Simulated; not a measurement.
# B on Pt(100): change of the work function, part 2 of 4

Wanted: Δφ(θ) for B/Pt(100), starting from the hollow site.

Plane-wave DFT, PBE, built-in PAW.

So far, work function, upper face (eV): step 2 (the clean slab) 5.66.

**3. The covered slab, k-mesh 4×4×1, coverage 0.111 ML**

System of this step: BPt36 (B/Pt(100)). The cell holds 37 atoms: 36 Pt and 1 B. Its edges and angles: a = 8.316 Å, b = 8.316 Å, c = 25.076 Å, α = 90.0°, β = 90.0°, γ = 90.0°. Vacuum lies along c.

The clean slab as it ended is repeated in the plane and the adsorbate is set on one face; the cell's size fixes the coverage, and the k-mesh shrinks with it to keep the sampling density about even. Adsorbate and upper layers relax, since the dipole depends on the height.

The input, input.yaml:

```yaml
crystal:
  lattice:
    - [8.3155757469, 0.0, 0.0]
    - [0.0, 8.3155757469, 0.0]
    - [0.0, 0.0, 25.0756640547]
  atoms:
    - { symbol: Pt, position: [0.1666666667, 0.1666666667, 0.3589137253] }
    - { symbol: Pt, position: [0.0, 0.0, 0.4370771588] }
    - { symbol: Pt, position: [0.1666666667, 0.1666666667, 0.5170374842] }
    - { symbol: Pt, position: [0.0, 0.0, 0.5957367211] }
    - { symbol: Pt, position: [0.1666666667, 0.5, 0.3589137253] }
    - { symbol: Pt, position: [0.0, 0.3333333333, 0.4370771588] }
    - { symbol: Pt, position: [0.1666666667, 0.5, 0.5170374842] }
    - { symbol: Pt, position: [0.0, 0.3333333333, 0.5957367211] }
    - { symbol: Pt, position: [0.1666666667, 0.8333333333, 0.3589137253] }
    - { symbol: Pt, position: [0.0, 0.6666666667, 0.4370771588] }
    - { symbol: Pt, position: [0.1666666667, 0.8333333333, 0.5170374842] }
    - { symbol: Pt, position: [0.0, 0.6666666667, 0.5957367211] }
    - { symbol: Pt, position: [0.5, 0.1666666667, 0.3589137253] }
    - { symbol: Pt, position: [0.3333333333, 0.0, 0.4370771588] }
    - { symbol: Pt, position: [0.5, 0.1666666667, 0.5170374842] }
    - { symbol: Pt, position: [0.3333333333, 0.0, 0.5957367211] }
    - { symbol: Pt, position: [0.5, 0.5, 0.3589137253] }
    - { symbol: Pt, position: [0.3333333333, 0.3333333333, 0.4370771588] }
    - { symbol: Pt, position: [0.5, 0.5, 0.5170374842] }
    - { symbol: Pt, position: [0.3333333333, 0.3333333333, 0.5957367211] }
    - { symbol: Pt, position: [0.5, 0.8333333333, 0.3589137253] }
    - { symbol: Pt, position: [0.3333333333, 0.6666666667, 0.4370771588] }
    - { symbol: Pt, position: [0.5, 0.8333333333, 0.5170374842] }
    - { symbol: Pt, position: [0.3333333333, 0.6666666667, 0.5957367211] }
    - { symbol: Pt, position: [0.8333333333, 0.1666666667, 0.3589137253] }
    - { symbol: Pt, position: [0.6666666667, 0.0, 0.4370771588] }
    - { symbol: Pt, position: [0.8333333333, 0.1666666667, 0.5170374842] }
    - { symbol: Pt, position: [0.6666666667, 0.0, 0.5957367211] }
    - { symbol: Pt, position: [0.8333333333, 0.5, 0.3589137253] }
    - { symbol: Pt, position: [0.6666666667, 0.3333333333, 0.4370771588] }
    - { symbol: Pt, position: [0.8333333333, 0.5, 0.5170374842] }
    - { symbol: Pt, position: [0.6666666667, 0.3333333333, 0.5957367211] }
    - { symbol: Pt, position: [0.8333333333, 0.8333333333, 0.3589137253] }
    - { symbol: Pt, position: [0.6666666667, 0.6666666667, 0.4370771588] }
    - { symbol: Pt, position: [0.8333333333, 0.8333333333, 0.5170374842] }
    - { symbol: Pt, position: [0.6666666667, 0.6666666667, 0.5957367211] }
    - { symbol: B, position: [0.1666666667, 0.1666666667, 0.6410862747] }
kpoints:
  mp_grid: { grid: [4, 4, 1] }
hamiltonian:
  xc: pbe
scf:
  occupations: { method: fermi_dirac, width: 0.1 }
  convergence: { dr2_threshold: 1.0e-08 }
efield:
  axis: 3
  dipole_correction: true
  ramp_position: 0.97
  ramp_width: 0.06
relax:
  f_tol: 0.02
  max_steps: 60
  constraints:
    - { sites: [0, 1, 4, 5, 8, 9, 12, 13, 16, 17, 20, 21, 24, 25, 28, 29, 32, 33] }
output:
  write_potential: true
  write_density: true
  volumetric_format: npy
```

Started as:

```bash
dft run input.yaml --threads 4 --pin off --max-ram 16384MiB --backend cpu --events-out ev --progress --plain --runs-dir out
```

Numbers of over 12 decimals in the logs are rounded to 6 here.

What it wrote:

```text
[...]
Crystal: 37 atoms, lattice volume = 1733.952 Å³
Basis set: ecut = 420 eV, 33811 PW (Γ), exchange–correlation on 120×120×360 points (8 copies of the dense FFT grid, shifted against one another)
Bands: 391, of which v1, the nominal top of the filled ones, is band 326 counted from 1 (325 counted from 0)
Symmetry: 8 space group operations
[...]
k-points: 6 of 16
[...]
SCF iter   1: F=—  HF=-450970.718291 eV  |F-HF|=—  |Δ(HF+E_count)|=         —  Δρ=7.60e-3  dr2=6.39e0  ethr=1.77e-3  p=-0.023 e·Å  D=-2.37e-3 V/Å  ΔV_dip=0.06 eV  dr2_dipole=6.28e-2  V_vac-E_F(+/−)=5.25/5.19 eV  ⟨swp⟩=8.2  Hψ=9774  notcnv=0  defer=135
[...]
SCF iter  13: F=-450970.425068 eV  HF=-450970.425068 eV  |F-HF|=8.79e-9  |Δ(HF+E_count)|=   3.18e-8  Δρ=2.36e-7  dr2=2.34e-9  ethr=1.54e-12  p=0.010 e·Å  D=1.04e-3 V/Å  ΔV_dip=-0.03 eV  dr2_dipole=2.74e-11  V_vac-E_F(+/−)=5.63/5.66 eV  ⟨swp⟩=9.8  Hψ=15722  notcnv=0
SCF 1 converged in 13 iterations: F = -450970.425068 eV  dr2 = 2.34e-9
[...]
relax step   1: F+E_penalty+E_count = -450970.42506806 eV  Δ(F+E_penalty+E_count) = +0.000e0 eV  max|allowed force component| = 3.200e0 eV/Å  Δτ_max = 0.0000 Å  (13 SCF iters, accepted)
[...]
SCF iter  12: F=-450971.193571 eV  HF=-450971.193571 eV  |F-HF|=2.63e-8  |Δ(HF+E_count)|=   4.19e-8  Δρ=3.07e-7  dr2=4.64e-9  ethr=1.54e-12  p=-0.005 e·Å  D=-5.67e-4 V/Å  ΔV_dip=0.01 eV  dr2_dipole=2.69e-11  V_vac-E_F(+/−)=5.67/5.66 eV  ⟨swp⟩=9.5  Hψ=15387  notcnv=0
SCF 2 converged in 12 iterations: F = -450971.193571 eV  dr2 = 4.64e-9
relax step   2: F+E_penalty+E_count = -450971.19357148 eV  Δ(F+E_penalty+E_count) = -7.685e-1 eV  max|allowed force component| = 1.825e0 eV/Å  Δτ_max = 0.1949 Å  (12 SCF iters, accepted)
SCF iter   1: F=—  HF=-450971.483154 eV  |F-HF|=—  |Δ(HF+E_count)|=         —  Δρ=2.71e-3  dr2=1.92e-1  ethr=7.53e-4  p=-0.005 e·Å  D=-5.67e-4 V/Å  ΔV_dip=0.01 eV  dr2_dipole=1.14e-2  V_vac-E_F(+/−)=5.68/5.67 eV  ⟨swp⟩=4.7  Hψ=5267  notcnv=0  defer=195
[...]
SCF iter  12: F=-450971.456442 eV  HF=-450971.456442 eV  |F-HF|=9.14e-9  |Δ(HF+E_count)|=   2.14e-8  Δρ=2.13e-7  dr2=2.12e-9  ethr=1.54e-12  p=-0.013 e·Å  D=-1.40e-3 V/Å  ΔV_dip=0.04 eV  dr2_dipole=6.22e-11  V_vac-E_F(+/−)=5.70/5.66 eV  ⟨swp⟩=9.0  Hψ=14305  notcnv=0
SCF 3 converged in 12 iterations: F = -450971.456442 eV  dr2 = 2.12e-9
relax step   3: F+E_penalty+E_count = -450971.45644157 eV  Δ(F+E_penalty+E_count) = -2.629e-1 eV  max|allowed force component| = 5.316e-1 eV/Å  Δτ_max = 0.1949 Å  (12 SCF iters, accepted)
[...]
relax step   4: F+E_penalty+E_count = -450971.53622416 eV  Δ(F+E_penalty+E_count) = -7.978e-2 eV  max|allowed force component| = 2.711e-1 eV/Å  Δτ_max = 0.1391 Å  (11 SCF iters, accepted)
[...]
relax step   5: F+E_penalty+E_count = -450971.55909150 eV  Δ(F+E_penalty+E_count) = -2.287e-2 eV  max|allowed force component| = 1.014e-1 eV/Å  Δτ_max = 0.1145 Å  (11 SCF iters, accepted)
[...]
relax step   6: F+E_penalty+E_count = -450971.56244860 eV  Δ(F+E_penalty+E_count) = -3.357e-3 eV  max|allowed force component| = 2.505e-2 eV/Å  Δτ_max = 0.0485 Å  (10 SCF iters, accepted)
SCF iter   1: F=—  HF=-450971.564218 eV  |F-HF|=—  |Δ(HF+E_count)|=         —  Δρ=2.66e-4  dr2=1.57e-3  ethr=2.22e-6  p=-0.023 e·Å  D=-2.40e-3 V/Å  ΔV_dip=0.06 eV  dr2_dipole=1.11e-4  V_vac-E_F(+/−)=5.73/5.66 eV  ⟨swp⟩=3.2  Hψ=4996  notcnv=0  defer=196
[...]
SCF iter   9: F=-450971.562723 eV  HF=-450971.562723 eV  |F-HF|=2.21e-8  |Δ(HF+E_count)|=   4.49e-8  Δρ=3.12e-7  dr2=3.58e-9  ethr=1.54e-12  p=-0.023 e·Å  D=-2.42e-3 V/Å  ΔV_dip=0.06 eV  dr2_dipole=9.02e-11  V_vac-E_F(+/−)=5.72/5.66 eV  ⟨swp⟩=9.0  Hψ=14429  notcnv=0
SCF 7 converged in 9 iterations: F = -450971.562723 eV  dr2 = 3.58e-9
relax step   7: F+E_penalty+E_count = -450971.56272347 eV  Δ(F+E_penalty+E_count) = -2.749e-4 eV  max|allowed force component| = 9.078e-3 eV/Å  Δτ_max = 0.0187 Å  (9 SCF iters, accepted)
NSCF: frozen V_eff on 6 k-points
the search or the solves at the SCF's close may have found levels that the self-consistency loop had missed (the run counts none). By its estimate they hold under 1e-12 electrons; where the run keeps them, the occupations were computed again with them
[...]
SCF converged after 9 iterations
Free energy (F): -450971.562723 eV
[...]
Internal energy: -450969.574506 eV  (E = F + TS)
E sigma→0 (E₀):  -450970.568615 eV
Entropy (-TS):   -1.988217 eV (-53.736 meV/atom)
Fermi energy:    3.434845 eV
Dipole field:    D = -0.002417 V/Å  (p = -0.023158 e·Å, saw-weighted, corrected)
Work function:   Φ+ = 5.7250 eV   Φ− = 5.6644 eV
[...]
--- Forces (eV/Å), atoms counted from 1 ---
  atom   1  Pt    -0.00000000     0.00000000    -0.06130990
  atom   2  Pt    -0.00884588    -0.00884588     0.11423362
  atom   3  Pt    -0.00000000     0.00000000     0.00799459
  atom   4  Pt     0.00026884     0.00026884    -0.00177073
  atom   5  Pt     0.00000000     0.00591067    -0.08465720
  atom   6  Pt    -0.00884588     0.00884588     0.11423362
  atom   7  Pt     0.00000000     0.00292462     0.00073228
  atom   8  Pt     0.00026884    -0.00026884    -0.00177073
  atom   9  Pt     0.00000000    -0.00591067    -0.08465720
  atom  10  Pt    -0.03774969     0.00000000     0.08248101
  atom  11  Pt     0.00000000    -0.00292462     0.00073228
  atom  12  Pt    -0.00133918     0.00000000     0.00067572
  atom  13  Pt     0.00591067     0.00000000    -0.08465720
  atom  14  Pt     0.00884588    -0.00884588     0.11423362
  atom  15  Pt     0.00292462     0.00000000     0.00073228
  atom  16  Pt    -0.00026884     0.00026884    -0.00177073
  atom  17  Pt     0.00571315     0.00571315    -0.07970467
  atom  18  Pt     0.00884588     0.00884588     0.11423362
  atom  19  Pt     0.00001975     0.00001975    -0.00026836
  atom  20  Pt    -0.00026884    -0.00026884    -0.00177073
  atom  21  Pt     0.00571315    -0.00571315    -0.07970467
  atom  22  Pt     0.03774969     0.00000000     0.08248101
  atom  23  Pt     0.00001975    -0.00001975    -0.00026836
  atom  24  Pt     0.00133918     0.00000000     0.00067572
  atom  25  Pt    -0.00591067     0.00000000    -0.08465720
  atom  26  Pt     0.00000000    -0.03774969     0.08248101
  atom  27  Pt    -0.00292462     0.00000000     0.00073228
  atom  28  Pt     0.00000000    -0.00133918     0.00067572
  atom  29  Pt    -0.00571315     0.00571315    -0.07970467
  atom  30  Pt     0.00000000     0.03774969     0.08248101
  atom  31  Pt    -0.00001975     0.00001975    -0.00026836
  atom  32  Pt     0.00000000     0.00133918     0.00067572
  atom  33  Pt    -0.00571315    -0.00571315    -0.07970467
  atom  34  Pt    -0.00000000     0.00000000    -0.06586662
  atom  35  Pt    -0.00001975    -0.00001975    -0.00026836
  atom  36  Pt     0.00000000     0.00000000    -0.00907781
  atom  37  B      0.00000000     0.00000000     0.00136234
  max |Σ_I F_I| component: 1.07e-5 eV/Å
--- Band table (eV; the first three rows and the last of 6) ---
  k-point 0: bands = [... 322 lower, 3.1021, 3.2151, 3.3150, 3.3150, 3.3576, 3.3820, 3.4000, 3.4382, ... 61 higher]
  k-point 1: bands = [... 322 lower, 3.2947, 3.3473, 3.3995, 3.4074, 3.4187, 3.4195, 3.4460, 3.4552, ... 61 higher]
  k-point 2: bands = [... 322 lower, 3.3141, 3.3445, 3.3913, 3.4199, 3.4284, 3.4308, 3.5247, 3.5669, ... 61 higher]
  k-point 5: bands = [... 322 lower, 3.4381, 3.4794, 3.5307, 3.5307, 3.5828, 3.6016, 3.9030, 3.9761, ... 61 higher]
--- Relaxed structure (7 steps of the walk, 7 accepted, 0 SCFs on fresh bases) ---
  F+E_penalty+E_count = -450971.56272347 eV   max|allowed force component| = 9.078e-3 eV/Å
  atoms:
    - { symbol: Pt, position: [0.166667, 0.166667, 0.3589137253] }
    - { symbol: Pt, position: [1.6666659794015235e-11, 1.6666659794015235e-11, 0.437077] }
    - { symbol: Pt, position: [0.166667, 0.166667, 0.517402] }
    - { symbol: Pt, position: [-0.00704291, -0.00704291, 0.600891] }
    - { symbol: Pt, position: [0.166667, 0.500000, 0.3589137253] }
    - { symbol: Pt, position: [1.6666659794015235e-11, 0.333333, 0.437077] }
    - { symbol: Pt, position: [0.166667, 0.499380, 0.517333] }
    - { symbol: Pt, position: [-0.00704291, 0.340376, 0.600891] }
    - { symbol: Pt, position: [0.166667, 0.833333, 0.3589137253] }
    - { symbol: Pt, position: [1.6666659794015235e-11, 0.666667, 0.437077] }
    - { symbol: Pt, position: [0.166667, 0.833953, 0.517333] }
    - { symbol: Pt, position: [0.000510891, 0.666667, 0.596276] }
    - { symbol: Pt, position: [0.500000, 0.166667, 0.3589137253] }
    - { symbol: Pt, position: [0.333333, 1.6666659794015235e-11, 0.437077] }
    - { symbol: Pt, position: [0.499380, 0.166667, 0.517333] }
    - { symbol: Pt, position: [0.340376, -0.00704291, 0.600891] }
    - { symbol: Pt, position: [0.500000, 0.500000, 0.3589137253] }
    - { symbol: Pt, position: [0.333333, 0.333333, 0.437077] }
    - { symbol: Pt, position: [0.499213, 0.499213, 0.517136] }
    - { symbol: Pt, position: [0.340376, 0.340376, 0.600891] }
    - { symbol: Pt, position: [0.500000, 0.833333, 0.3589137253] }
    - { symbol: Pt, position: [0.333333, 0.666667, 0.437077] }
    - { symbol: Pt, position: [0.499213, 0.834120, 0.517136] }
    - { symbol: Pt, position: [0.332822, 0.666667, 0.596276] }
    - { symbol: Pt, position: [0.833333, 0.166667, 0.3589137253] }
    - { symbol: Pt, position: [0.666667, 1.6666659794015235e-11, 0.437077] }
    - { symbol: Pt, position: [0.833953, 0.166667, 0.517333] }
    - { symbol: Pt, position: [0.666667, 0.000510891, 0.596276] }
    - { symbol: Pt, position: [0.833333, 0.500000, 0.3589137253] }
    - { symbol: Pt, position: [0.666667, 0.333333, 0.437077] }
    - { symbol: Pt, position: [0.834120, 0.499213, 0.517136] }
    - { symbol: Pt, position: [0.666667, 0.332822, 0.596276] }
    - { symbol: Pt, position: [0.833333, 0.833333, 0.3589137253] }
    - { symbol: Pt, position: [0.666667, 0.666667, 0.437077] }
    - { symbol: Pt, position: [0.834120, 0.834120, 0.517136] }
    - { symbol: Pt, position: [0.666667, 0.666667, 0.595570] }
    - { symbol: B, position: [0.166667, 0.166667, 0.612743] }
```

It took 24 min on 4 threads of Arm Neoverse V1, shared host; peak memory 12 GiB.

Relaxation path:

```tsv
step	energy less that of the first step (eV)	largest force component (eV/Å)
1	0.0000	3.1997
2	-0.7685	1.8246
3	-1.0314	0.5316
4	-1.1112	0.2711
5	-1.1340	0.1014
6	-1.1374	0.0251
7	-1.1377	0.0091
```

Forces are held to the 8 operations that the run works with; a distortion that breaks them can't arise in this run.

The atoms that moved most (Å):

```tsv
atom	dx	dy	dz	length
B37	0.000	0.000	-0.711	0.711
Pt4	-0.059	-0.059	0.129	0.154
Pt16	0.059	-0.059	0.129	0.154
Pt8	-0.059	0.059	0.129	0.154
Pt20	0.059	0.059	0.129	0.154
Pt24	-0.004	0.000	0.014	0.014
Pt32	0.000	-0.004	0.014	0.014
Pt28	0.000	0.004	0.014	0.014
```

The relaxed structure:

```xyz
37
Lattice="8.3156 0.0000 0.0000 0.0000 8.3156 0.0000 0.0000 0.0000 25.0757" Properties=species:S:1:pos:R:3
Pt    1.3859    1.3859    9.0000
Pt    0.0000    0.0000   10.9600
Pt    1.3859    1.3859   12.9742
Pt   -0.0586   -0.0586   15.0677
Pt    1.3859    4.1578    9.0000
Pt    0.0000    2.7719   10.9600
Pt    1.3859    4.1526   12.9725
Pt   -0.0586    2.8304   15.0677
Pt    1.3859    6.9296    9.0000
Pt    0.0000    5.5437   10.9600
Pt    1.3859    6.9348   12.9725
Pt    0.0042    5.5437   14.9520
Pt    4.1578    1.3859    9.0000
Pt    2.7719    0.0000   10.9600
Pt    4.1526    1.3859   12.9725
Pt    2.8304   -0.0586   15.0677
Pt    4.1578    4.1578    9.0000
Pt    2.7719    2.7719   10.9600
Pt    4.1512    4.1512   12.9675
Pt    2.8304    2.8304   15.0677
Pt    4.1578    6.9296    9.0000
Pt    2.7719    5.5437   10.9600
Pt    4.1512    6.9362   12.9675
Pt    2.7676    5.5437   14.9520
Pt    6.9296    1.3859    9.0000
Pt    5.5437    0.0000   10.9600
Pt    6.9348    1.3859   12.9725
Pt    5.5437    0.0042   14.9520
Pt    6.9296    4.1578    9.0000
Pt    5.5437    2.7719   10.9600
Pt    6.9362    4.1512   12.9675
Pt    5.5437    2.7676   14.9520
Pt    6.9296    6.9296    9.0000
Pt    5.5437    5.5437   10.9600
Pt    6.9362    6.9362   12.9675
Pt    5.5437    5.5437   14.9343
B     1.3859    1.3859   15.3649
```

Numbers from this step:

```yaml
energy_at_zero_smearing: -450970.5686 eV
work_function_upper_face: 5.725 eV
work_function_lower_face: 5.664 eV
dipole_along_the_normal: -0.02316 e·Å
step_between_the_vacuum_levels: 0.06060 eV
```

Running mean over 1.96 Å of the planar mean; the ramp of the sawtooth is left out. Table of electron's electrostatic potential energy less the Fermi level by z:

```tsv
z (Å)	electron's electrostatic potential energy less the Fermi level (eV)
4	5.66
5	5.66
6	5.62
7	4.96
8	-3.03
9	-11.3
10	-12.0
11	-12.1
12	-11.6
13	-12.0
14	-11.2
15	-11.8
16	-3.55
17	4.96
18	5.68
19	5.72
20	5.72
21	5.72
22	5.72
```

The relaxation took 7 steps and lowered the energy by 1.1 eV; the largest force on the free atoms ends at 0.0091 eV/Å.

The covered face has 5.72 eV, +0.07 eV against the clean one; the bare back face has moved by +0.01 eV, a measure of how thin the slab is.

(Part 2 of 4 ends here.)

[Logs are printed without paths, hosts, clocks, repeated set-up lines and the standing remarks that a program may print on its own settings, such as how far it seeks lower states.]

[Hosts, paths, dates, database ids (printed as entryN), source tags and the programs' standing remarks are cut or masked in the printed files.]

[Maps of the electrostatic potential energy from the program leave out the sawtooth potential of an applied field or a dipole correction, so their vacuum need not be flat; planar profiles and work functions include it.]
